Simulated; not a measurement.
# MoGe2N4 bilayer (AB) in a perpendicular field, part 2 of 4

Wanted: the out-of-plane response of the MoGe2N4 bilayer (AB). A positive field points along +c.

Plane-wave DFT, PBE-D3(BJ), built-in PAW.

So far. Step 2 (Relaxing the slab): The lattice constant a goes from 3.020 to 2.997 Å.

## 3. Single point, field 0, start network

A sawtooth potential applies the field, turning back in the middle of the vacuum. With the dipole correction the typed value is the field outside the slab. The induced dipole is small, so the SCF threshold is tight.

The cell differs from the one that the last finished run ended in (c 65.818 → 35.715 Å).

The input, input.yaml:

```yaml
crystal:
  lattice:
    - [2.9968710934, 0.0, 0.0]
    - [-1.4984355467, 2.5953664987, 0.0]
    - [0.0, 0.0, 35.7153432889]
  atoms:
    - { symbol: "N", position: [0.0, 0.0, 0.251992538] }
    - { symbol: Ge, position: [0.3333333333, 0.6666666667, 0.2698534083] }
    - { symbol: "N", position: [0.3333333333, 0.6666666667, 0.3223590342] }
    - { symbol: Mo, position: [0.0, 0.0, 0.3563501544] }
    - { symbol: "N", position: [0.3333333333, 0.6666666667, 0.3903321151] }
    - { symbol: Ge, position: [0.3333333333, 0.6666666667, 0.442802214] }
    - { symbol: "N", position: [0.0, 0.0, 0.4604696619] }
    - { symbol: "N", position: [0.3333333333, 0.6666666667, 0.5394907585] }
    - { symbol: Ge, position: [0.6666666667, 0.3333333333, 0.5572027001] }
    - { symbol: "N", position: [0.6666666667, 0.3333333333, 0.6096691882] }
    - { symbol: Mo, position: [0.3333333333, 0.6666666667, 0.6436496255] }
    - { symbol: "N", position: [0.6666666667, 0.3333333333, 0.6776409585] }
    - { symbol: Ge, position: [0.6666666667, 0.3333333333, 0.7301465899] }
    - { symbol: "N", position: [0.3333333333, 0.6666666667, 0.748007462] }
kpoints:
  mp_grid: { grid: [18, 18, 1] }
  band_path:
    path: [[0, 0, 0], [0.5, 0, 0], [0.33333333, 0.33333333, 0], [0, 0, 0]]
    npoints: 16
hamiltonian:
  xc: pbe
  dispersion: d3bj
scf:
  occupations: { method: fermi_dirac, width: 0.05 }
  convergence: { dr2_threshold: 1.0e-10 }
efield:
  axis: 3
  dipole_correction: true
  ramp_position: 0.97
  ramp_width: 0.06
  amplitude: 0
output:
  dos: { projected: true, e_range: [-6, 5] }
  bader: true
  write_potential: true
  write_density: true
  volumetric_format: npy
  elf: true
```

Launch:

```sh
> dft run input.yaml --threads 4 --pin off --max-ram 6144MiB --backend cpu --events-out ev --progress --plain --runs-dir out
```

Numbers of over 12 decimals in the logs are rounded to 6 here.

What it wrote:

```text
[...]
Crystal: 14 atoms, lattice volume = 277.793 Å³
Basis set: ecut = 420 eV, 5279 PW (Γ)
Bands: 76, of which v1, the nominal top of the filled ones, is band 62 counted from 1 (61 counted from 0)
Symmetry: 6 space group operations
[...]
k-points: 37 of 324 (time reversal used)
[...]
SCF iter   1: F=—  HF=-30170.312403 eV  |F-HF|=—  |Δ(HF+E_count)|=         —  Δρ=4.31e-3  dr2=6.93e-2  ethr=1.77e-3  p=0.002 e·Å  D=1.37e-3 V/Å  ΔV_dip=-0.05 eV  dr2_dipole=9.98e-5  V_vac-E_F(+/−)=5.21/5.26 eV  ⟨swp⟩=7.6  Hψ=12082  notcnv=0  defer=33
efield: sawtooth ramp at fractional position 0.9700 (set: `efield.ramp_position`, or a place that a band, a saddle search or an elastic batch's reference lends), width 0.0600; the density the first Hamiltonian is built on has a dipole p = 0.002 e·Å; the dipole correction subtracts the counter field D = 1.37e-3 V/Å, which shifts the + side's vacuum level by -0.05 eV against the − side's; the planar-averaged density in the ramp window peaks in size at 3.0e-5 e/Å³
[...]
SCF iter   2: F=—  HF=-30170.319348 eV  |F-HF|=—  |Δ(HF+E_count)|=   6.94e-3  Δρ=2.82e-3  dr2=4.07e-2  ethr=5.59e-5  p=0.005 e·Å  D=3.52e-3 V/Å  ΔV_dip=-0.13 eV  dr2_dipole=2.84e-5  V_vac-E_F(+/−)=4.86/4.99 eV  ⟨swp⟩=2.2  Hψ=5586  notcnv=0  defer=264
[...]
SCF iter  13: F=-30170.319891 eV  HF=-30170.319891 eV  |F-HF|=2.00e-10  |Δ(HF+E_count)|=  4.00e-11  Δρ=1.33e-7  dr2=4.08e-11  ethr=1.00e-12  p=0.005 e·Å  D=2.94e-3 V/Å  ΔV_dip=-0.10 eV  dr2_dipole=1.72e-12  V_vac-E_F(+/−)=4.94/5.05 eV  ⟨swp⟩=11.0  Hψ=10519  notcnv=0
SCF 1 converged in 13 iterations: F = -30170.319891 eV  dr2 = 4.08e-11
[...]
NSCF: frozen V_eff on 49 k-points
efield: sawtooth ramp at fractional position 0.9700 (kept from the solve that this one continues, or follows in the run), width 0.0600; the density the first Hamiltonian is built on has a dipole p = 0.005 e·Å; the dipole correction subtracts the counter field D = 2.94e-3 V/Å, which shifts the + side's vacuum level by -0.10 eV against the − side's; the planar-averaged density in the ramp window peaks in size at 1.4e-5 e/Å³
[...]
SCF converged after 13 iterations
Free energy (F): -30170.319891 eV
[...]
Internal energy: -30170.319890 eV  (E = F + TS)
E sigma→0 (E₀):  -30170.319890 eV
Entropy (-TS):   -0.000001 eV (-0.000 meV/atom)
Fermi energy:    5.375624 eV
Dipole field:    D = 0.002938 V/Å  (p = 0.004510 e·Å, saw-weighted, corrected)
Work function:   Φ+ = 4.9440 eV   Φ− = 5.0489 eV
Levels:          The Fermi level and band energies are counted from a zero that moves with the ramp; work functions are not
[...]
--- Band table (eV; the first three rows and the last of 37) ---
  k-point 0: bands = [... 58 lower, 2.6406, 3.1687, 4.5610, 4.7965, 6.8957, 6.9807, 7.0586, 7.2033, ... 10 higher]
  k-point 1: bands = [... 58 lower, 2.7895, 3.2118, 4.6190, 4.8127, 6.8587, 6.9465, 7.0276, 7.1757, ... 10 higher]
  k-point 2: bands = [... 58 lower, 2.8976, 3.2231, 4.5932, 4.7208, 6.7335, 6.8971, 7.0327, 7.1899, ... 10 higher]
  k-point 36: bands = [... 58 lower, 2.9292, 3.0332, 4.0618, 4.1659, 5.8755, 5.9807, 7.9138, 8.0316, ... 10 higher]
--- Bader charges: 14 sites ---
  site symbol  charge [e]  shift [e]
     0      N     -1.4819     0.0162
     1     Ge      1.9951     0.0211
     2      N     -1.3724     0.0054
     3     Mo      1.7186     0.0009
     4      N     -1.3737     0.0054
     5     Ge      2.0010     0.0213
     6      N     -1.4878     0.0163
     7      N     -1.4833     0.0163
     8     Ge      1.9987     0.0213
     9      N     -1.3736     0.0054
    10     Mo      1.7186     0.0009
    11      N     -1.3724     0.0054
    12     Ge      1.9951     0.0211
    13      N     -1.4819     0.0162
  estimated error of the sums over rays = 5.7e-4 e
```

Run time: 78 s. Hardware: 4 threads of Arm Neoverse V2, shared host; peak memory 1.3 GiB; 5.1 min of CPU time.

The column dr2 measures how far the density is from self-consistency, as an energy; F and HF (Harris–Foulkes) agree once it is small.

Numbers from this step:

* dipole along the normal: 0.004510 e·Å
* gap along the path: 1.064 eV
* smallest direct gap along the path: 1.710 eV
* step between the vacuum levels: -0.1049 eV
* ionisation energy, upper face: 5.508 eV
* electron affinity, upper face: 4.444 eV
* ionisation energy, lower face: 5.613 eV
* gap, the smaller of path and mesh: 1.063 eV

Running mean over a fixed 2.5 Å (it still follows the layers) of the planar mean; the ramp of the sawtooth is left out. Table of electron's electrostatic potential energy less the Fermi level by z:

z (Å), electron's electrostatic potential energy less the Fermi level (eV) and a bar from the least value:
```
        4        5.0 ##############################
        5        5.0 ##############################
        6        5.0 ##############################
        7        4.7 #############################
        8       -0.8 #####################
        9       -8.1 #########
       10       -9.3 #######
       11       -7.1 ###########
       12      -12.0 ###
       13      -13.6 #
       14       -8.6 ########
       15       -8.3 #########
       16       -9.3 #######
       17       -4.9 ##############
       18       -0.3 ######################
       19       -6.8 ###########
       20       -9.6 #######
       21       -7.5 ##########
       22      -10.5 #####
       23      -13.9 
       24      -10.3 ######
       25       -7.5 ##########
       26       -9.6 #######
       27       -6.6 ############
       28        1.5 ########################
       29        4.8 ##############################
       30        4.9 ##############################
       31        4.9 ##############################
       32        4.9 ##############################
```

The density of states has structure finer than the step of the table below, so its rows give means over 0.2 eV, whole bins alone (the curve runs from -6 to 2.49 eV). Peaks (eV: height): -3.82: 14.5, -2.99: 12.9, -2.94: 12.8, 1.53: 21.7, 1.64: 18.2, 1.91: 12.9, 2.05: 17.3.

The density of states by energy, zero at the Fermi level of the run, which the smearing sets inside the gap; means over each step:

```
energy (eV)  density of states (states/eV a cell)
       -5.8                                  9.43
       -5.6                                  10.7
       -5.4                                  9.50
       -5.2                                  7.43
       -5.0                                  5.72
       -4.8                                  5.57
       -4.6                                  6.38
       -4.4                                  4.46
       -4.2                                  7.16
       -4.0                                  11.7
       -3.8                                  11.3
       -3.6                                  10.0
       -3.4                                  10.1
       -3.2                                  9.32
       -3.0                                  10.2
       -2.8                                  7.13
       -2.6                                  4.84
       -2.4                                  2.47
       -2.2                                 0.978
       -2.0                                 0.170
       -1.8                                  7.44
       -1.6                                  5.82
       -1.4                                  2.42
       -1.2                                  1.08
       -1.0                                 0.812
       -0.8                                  1.27
       -0.6                                 0.640
       -0.4                                     0
       -0.2                                     0
        0.0                                     0
        0.2                                     0
        0.4                               0.00175
        0.6                                 0.361
        0.8                                 0.788
        1.0                                  1.02
        1.2                                  1.39
        1.4                                  4.54
        1.6                                  11.9
        1.8                                  4.98
        2.0                                  13.8
        2.2                                  9.70
```

Projected DOS per atom over height of the atomic layer and energy from the Fermi level. Layers: N Ge N Mo N Ge N N Ge N Mo N Ge N from below.

Values in states/eV, 22 rows by 14 columns, each cell a mean:
```
0.25 0.36 0.48 2.56 0.49 0.38 0.26 0.24 0.37 0.36 1.75 0.36 0.36 0.24
0.18 0.23 0.40 2.46 0.42 0.25 0.20 0.19 0.25 0.54 3.08 0.50 0.21 0.16
0.27 0.28 0.34 1.68 0.32 0.26 0.25 0.32 0.35 0.38 2.03 0.42 0.39 0.36
0.00 0.01 0.04 0.44 0.04 0.01 0.01 0.01 0.01 0.06 0.52 0.06 0.01 0.01
0.00 0.00 0.02 0.22 0.02 0.00 0.00 0.00 0.00 0.02 0.31 0.02 0.00 0.00
0.00 0.00 0.00 0.00 0.00 0.00 0.00 0.00 0.00 0.00 0.01 0.00 0.00 0.00
0.00 0.00 0.00 0.00 0.00 0.00 0.00 0.00 0.00 0.00 0.00 0.00 0.00 0.00
0.01 0.01 0.01 0.07 0.01 0.01 0.01 0.01 0.00 0.00 0.02 0.00 0.00 0.00
0.03 0.01 0.04 0.29 0.04 0.01 0.03 0.03 0.02 0.04 0.27 0.04 0.01 0.03
0.02 0.01 0.06 0.55 0.06 0.01 0.02 0.02 0.01 0.05 0.37 0.05 0.01 0.02
0.07 0.04 0.24 2.99 0.24 0.04 0.08 0.04 0.02 0.17 1.79 0.17 0.02 0.04
0.02 0.00 0.03 0.11 0.03 0.00 0.03 0.05 0.02 0.12 1.56 0.12 0.02 0.05
0.33 0.01 0.33 0.03 0.34 0.01 0.38 0.26 0.01 0.22 0.02 0.21 0.00 0.20
0.91 0.02 0.70 0.19 0.71 0.04 1.09 0.87 0.03 0.59 0.12 0.55 0.01 0.60
1.33 0.06 0.97 0.42 0.95 0.05 0.87 0.97 0.04 0.89 0.35 0.93 0.05 1.57
0.96 0.11 1.25 0.72 1.15 0.09 0.90 0.89 0.07 1.10 0.65 1.16 0.08 0.83
0.97 0.17 1.20 0.77 1.26 0.17 1.04 1.05 0.16 1.29 0.81 1.29 0.18 1.11
0.47 0.11 0.49 0.42 0.53 0.10 0.55 0.68 0.13 0.75 0.47 0.69 0.12 0.54
0.55 0.15 0.46 0.67 0.47 0.14 0.54 0.51 0.12 0.45 0.60 0.44 0.14 0.53
0.61 0.23 0.47 0.62 0.47 0.21 0.58 0.56 0.19 0.43 0.61 0.43 0.19 0.56
0.90 0.39 0.82 0.86 0.80 0.37 0.89 0.80 0.33 0.68 0.80 0.70 0.36 0.85
0.63 0.29 0.86 0.76 0.89 0.31 0.70 0.80 0.35 0.93 0.82 0.92 0.32 0.73
```
Columns: height of the atomic layer (Å) from 9 to 26.7 (not evenly spaced); rows upwards: energy from the Fermi level (eV) from -5.96 to 2.41.

The electronic bands at the labelled points (eV, zero at the Fermi level of the run, which the smearing sets inside the gap):

| point | band 59 | band 60 | band 61 | band 62 | band 63 | band 64 | band 65 | band 66 |
| --- | --- | --- | --- | --- | --- | --- | --- | --- |
| Γ | -2.73 | -2.21 | -0.81 | -0.58 | 1.52 | 1.61 | 1.68 | 1.83 |
| halfway | -2.76 | -2.53 | -1.57 | -1.47 | 1.46 | 1.60 | 1.87 | 1.92 |
| M | -2.85 | -2.74 | -1.77 | -1.66 | 1.68 | 1.79 | 1.90 | 2.01 |
| halfway | -2.81 | -2.66 | -1.64 | -1.54 | 1.16 | 1.27 | 2.20 | 2.31 |
| K | -2.45 | -2.34 | -1.31 | -1.21 | 0.50 | 0.60 | 2.54 | 2.66 |
| halfway | -2.81 | -2.64 | -1.78 | -1.67 | 1.54 | 1.65 | 1.97 | 2.05 |
| Γ | -2.73 | -2.21 | -0.81 | -0.58 | 1.52 | 1.61 | 1.68 | 1.83 |

Valence density in the ca plane at fractional y = 0.667, with atoms of Ge and N and Mo within 0.2 Å of it. It is the smooth field of the valence electrons, not physical close to the nuclei.

Values in e/Å³, 5 rows by 16 columns, each cell a mean:
```
 0  0  0  0  0  0  0  0  0  0  0  0  0  0  0  0
 0  0  0  0  0  1  0  0  1  0  0  0  1  0  0  0
 1  9  1  0  1  2  0  0  4  2  0  1  2  0  0  0
 1 18  1  0  2  2  0  0  5  2  0  1  3  0  0  0
 0  1  0  0  1  1  0  0  2  1  0  0  1  0  0  0
```
Columns run along c (16.0 Å, from fractional 0.40 to 0.85 of the cell), rows up along a (3.0 Å). Atoms in or near the plane, at fractional coordinates: Ge at (0.44, 0.33), N at (0.54, 0.33), Mo at (0.64, 0.33), N at (0.75, 0.33).

ELF in the ca plane at fractional y = 0.667, with atoms of Ge and N and Mo within 0.2 Å of it. It is the smooth field of the valence electrons, not physical close to the nuclei.

Ten even steps from '0' (0.00) to '9' (0.89), each cell a mean:
```
10135776400012332236774223676422332210000000
10135776400012332236774223676422332110000000
42234554200366643224542332454223466643100000
85322332003898874112225775222114788987420000
87300121005994585101248667521015854898631000
87300121005993486101248658521015843899631000
86321232003898885101225775221014788997520000
53234554200467653224532332354213567653100000
```
Columns run along c (16.0 Å, from fractional 0.40 to 0.85 of the cell), rows up along a (3.0 Å). Atoms in or near the plane, at fractional coordinates: Ge at (0.44, 0.33), N at (0.54, 0.33), Mo at (0.64, 0.33), N at (0.75, 0.33).

Electrostatic potential energy in the ca plane at fractional y = 0.667, with atoms of Ge and N and Mo within 0.2 Å of it. With pseudopotentials it is smooth inside the atoms' cores, unlike the true potential.

Ten even steps from '0' (-45 eV) to '9' (10 eV), each cell a mean:
```
99999999999998888899987546899998888999999876
99999999999998888899987546899998888999999876
99999999999998766889988767889987667899999887
99999999999987433577547888645874335899999646
99999999999985211364004887200552113689997101
99999999999985211364004887200552113689997101
99999999999987423577437888634774235799998535
99999999999998766789888777889987667899999887
```
Columns run along c (16.0 Å, from fractional 0.12 to 0.56 of the cell; values clipped at the 3rd and 97th percentile), rows up along a (3.0 Å). Atoms in or near the plane, at fractional coordinates: Ge at (0.27, 0.33), N at (0.32, 0.33), N at (0.39, 0.33), Ge at (0.44, 0.33), N at (0.54, 0.33).

The gap is 1.06 eV, with the valence edge 5.51 eV and the conduction edge 4.44 eV under the upper vacuum level.

## 4. Single point, field 0.05 V/Å

Changes to input.yaml since step 3:

```diff
@@ -36,6 +36,4 @@
   ramp_width: 0.06
-  amplitude: 0
+  amplitude: 0.05
 output:
-  dos: { projected: true, e_range: [-6, 5] }
-  bader: true
   write_potential: true
@@ -43,2 +41 @@
   volumetric_format: npy
-  elf: true
```

What it wrote:

```text
[...]
Crystal: 14 atoms, lattice volume = 277.793 Å³
Basis set: ecut = 420 eV, 5279 PW (Γ)
Bands: 76, of which v1, the nominal top of the filled ones, is band 62 counted from 1 (61 counted from 0)
Symmetry: 6 space group operations
[...]
k-points: 37 of 324 (time reversal used)
[...]
k-point 0: bands = [... 58 lower, 2.6451, 3.1641, 4.5725, 4.7848, 6.9126, 6.9905, 7.0428, 7.1923, ... 10 higher]
  k-point 1: bands = [... 58 lower, 2.7947, 3.2061, 4.6336, 4.7979, 6.8742, 6.9615, 7.0074, 7.1651, ... 10 higher]
  k-point 2: bands = [... 58 lower, 2.9048, 3.2155, 4.6196, 4.6943, 6.7479, 6.8876, 7.0423, 7.1750, ... 10 higher]
  k-point 36: bands = [... 58 lower, 2.9810, 2.9821, 4.1113, 4.1162, 5.9250, 5.9310, 7.9617, 7.9818, ... 10 higher]
[key lines of the parts left out:]
SCF converged after 20 iterations
Free energy (F): -30170.321008 eV
Fermi energy:    5.379667 eV
Dipole field:    D = 0.026167 V/Å  (p = 0.040171 e·Å, saw-weighted, corrected)
```

It took 63 s on 4 threads; peak memory 1.2 GiB; 4.2 min of CPU time.

The dipole is 0.0402 e·Å, 0.0357 e·Å from its value without field, and the gap 1.127 eV.

## 5. Atoms held, field -0.05 V/Å

Changes to input.yaml since step 4:

```diff
@@ -36,3 +36,3 @@
   ramp_width: 0.06
-  amplitude: 0.05
+  amplitude: -0.05
 output:
```

What it wrote:

```text
[...]
Crystal: 14 atoms, lattice volume = 277.793 Å³
Basis set: ecut = 420 eV, 5279 PW (Γ)
Bands: 76, of which v1, the nominal top of the filled ones, is band 62 counted from 1 (61 counted from 0)
Symmetry: 6 space group operations
[...]
k-points: 37 of 324 (time reversal used)
[...]
k-point 0: bands = [... 58 lower, 2.6287, 3.1812, 4.5335, 4.8243, 6.8531, 6.9473, 7.1112, 7.2265, ... 10 higher]
  k-point 1: bands = [... 58 lower, 2.7754, 3.2272, 4.5866, 4.8453, 6.8203, 6.9098, 7.0799, 7.1976, ... 10 higher]
  k-point 2: bands = [... 58 lower, 2.8786, 3.2431, 4.5494, 4.7646, 6.6993, 6.9021, 7.0299, 7.2212, ... 10 higher]
  k-point 36: bands = [... 58 lower, 2.8783, 3.0852, 4.0122, 4.2154, 5.8259, 6.0302, 7.8651, 8.0812, ... 10 higher]
[key lines of the parts left out:]
SCF converged after 24 iterations
Free energy (F): -30170.320556 eV
Fermi energy:    5.370437 eV
Dipole field:    D = -0.020282 V/Å  (p = -0.031136 e·Å, saw-weighted, corrected)
```

Run time: 69 s. Hardware: 4 threads; peak memory 1.2 GiB.

The dipole is -0.0311 e·Å, -0.0356 e·Å from its value without field, and the gap 0.981 eV.

## 6. Single point, field 0.1 V/Å

Changes to input.yaml since step 5:

```diff
@@ -34,5 +34,5 @@
   dipole_correction: true
-  ramp_position: 0.97
-  ramp_width: 0.06
-  amplitude: -0.05
+  ramp_position: 0.9555
+  ramp_width: 0.089
+  amplitude: 0.1
 output:
```

What it wrote:

```text
[...]
Crystal: 14 atoms, lattice volume = 277.793 Å³
Basis set: ecut = 420 eV, 5279 PW (Γ)
Bands: 76, of which v1, the nominal top of the filled ones, is band 62 counted from 1 (61 counted from 0)
Symmetry: 6 space group operations
[...]
k-points: 37 of 324 (time reversal used)
[...]
k-point 0: bands = [... 58 lower, 2.6418, 3.1676, 4.5632, 4.7941, 6.8896, 6.9648, 7.0871, 7.1961, ... 10 higher]
  k-point 1: bands = [... 58 lower, 2.7902, 3.2108, 4.6216, 4.8098, 6.8569, 6.9299, 7.0514, 7.1685, ... 10 higher]
  k-point 2: bands = [... 58 lower, 2.8985, 3.2220, 4.5973, 4.7165, 6.7332, 6.8898, 7.0431, 7.1852, ... 10 higher]
  k-point 36: bands = [... 58 lower, 2.9320, 3.0338, 4.0665, 4.1607, 5.8812, 5.9744, 7.9317, 8.0080, ... 10 higher]
[key lines of the parts left out:]
SCF converged after 24 iterations
Free energy (F): -30170.323907 eV
Fermi energy:    5.376309 eV
Dipole field:    D = 0.049392 V/Å  (p = 0.075825 e·Å, saw-weighted, corrected)
```

Run time: 71 s. Hardware: 4 threads; peak memory 1.2 GiB; 4.6 min of CPU time.

The dipole is 0.0758 e·Å, 0.0713 e·Å from its value without field, and the gap 1.071 eV.

## 7. Single point, field 0.2 V/Å

Changes to input.yaml since step 6:

```diff
@@ -36,3 +36,3 @@
   ramp_width: 0.089
-  amplitude: 0.1
+  amplitude: 0.2
 output:
```

What it wrote:

```text
[...]
Crystal: 14 atoms, lattice volume = 277.793 Å³
Basis set: ecut = 420 eV, 5279 PW (Γ)
Bands: 76, of which v1, the nominal top of the filled ones, is band 62 counted from 1 (61 counted from 0)
Symmetry: 6 space group operations
[...]
k-points: 37 of 324 (time reversal used)
[...]
k-point 0: bands = [... 58 lower, 2.6138, 3.1971, 4.5018, 4.8559, 6.7741, 6.9313, 7.1676, 7.2622, ... 10 higher]
  k-point 1: bands = [... 58 lower, 2.7560, 3.2475, 4.5508, 4.8807, 6.7515, 6.8850, 7.1393, 7.2242, ... 10 higher]
  k-point 2: bands = [... 58 lower, 2.8531, 3.2692, 4.5073, 4.8061, 6.6510, 6.8818, 7.0565, 7.2556, ... 10 higher]
  k-point 36: bands = [... 58 lower, 2.8349, 3.1420, 3.9667, 4.2589, 5.7815, 6.0727, 7.8313, 8.0711, ... 10 higher]
[key lines of the parts left out:]
SCF converged after 23 iterations
Free energy (F): -30170.335056 eV
Fermi energy:    5.367106 eV
Dipole field:    D = 0.095852 V/Å  (p = 0.147150 e·Å, saw-weighted, corrected)
```

Run time: 70 s. Hardware: 4 threads; peak memory 1.2 GiB; 4.6 min of CPU time.

The dipole is 0.147 e·Å, 0.143 e·Å from its value without field, and the gap 0.900 eV.

(Continued in part 3 of 4.)

[Logs are printed without paths, hosts, clocks, repeated set-up lines and the standing remarks that a program may print on its own settings, such as how far it seeks lower states.]

[Hosts, paths, dates, database ids (printed as entryN), source tags and the programs' standing remarks are cut or masked in the printed files.]

[Maps of the electrostatic potential energy from the program leave out the sawtooth potential of an applied field or a dipole correction, so their vacuum need not be flat; planar profiles and work functions include it.]

[The density of states shown here was stored with 400 of the rows of the run's finer table, so its peaks can read low, often by over a quarter, or be missed, and its means over a window can be off by a tenth or more.]
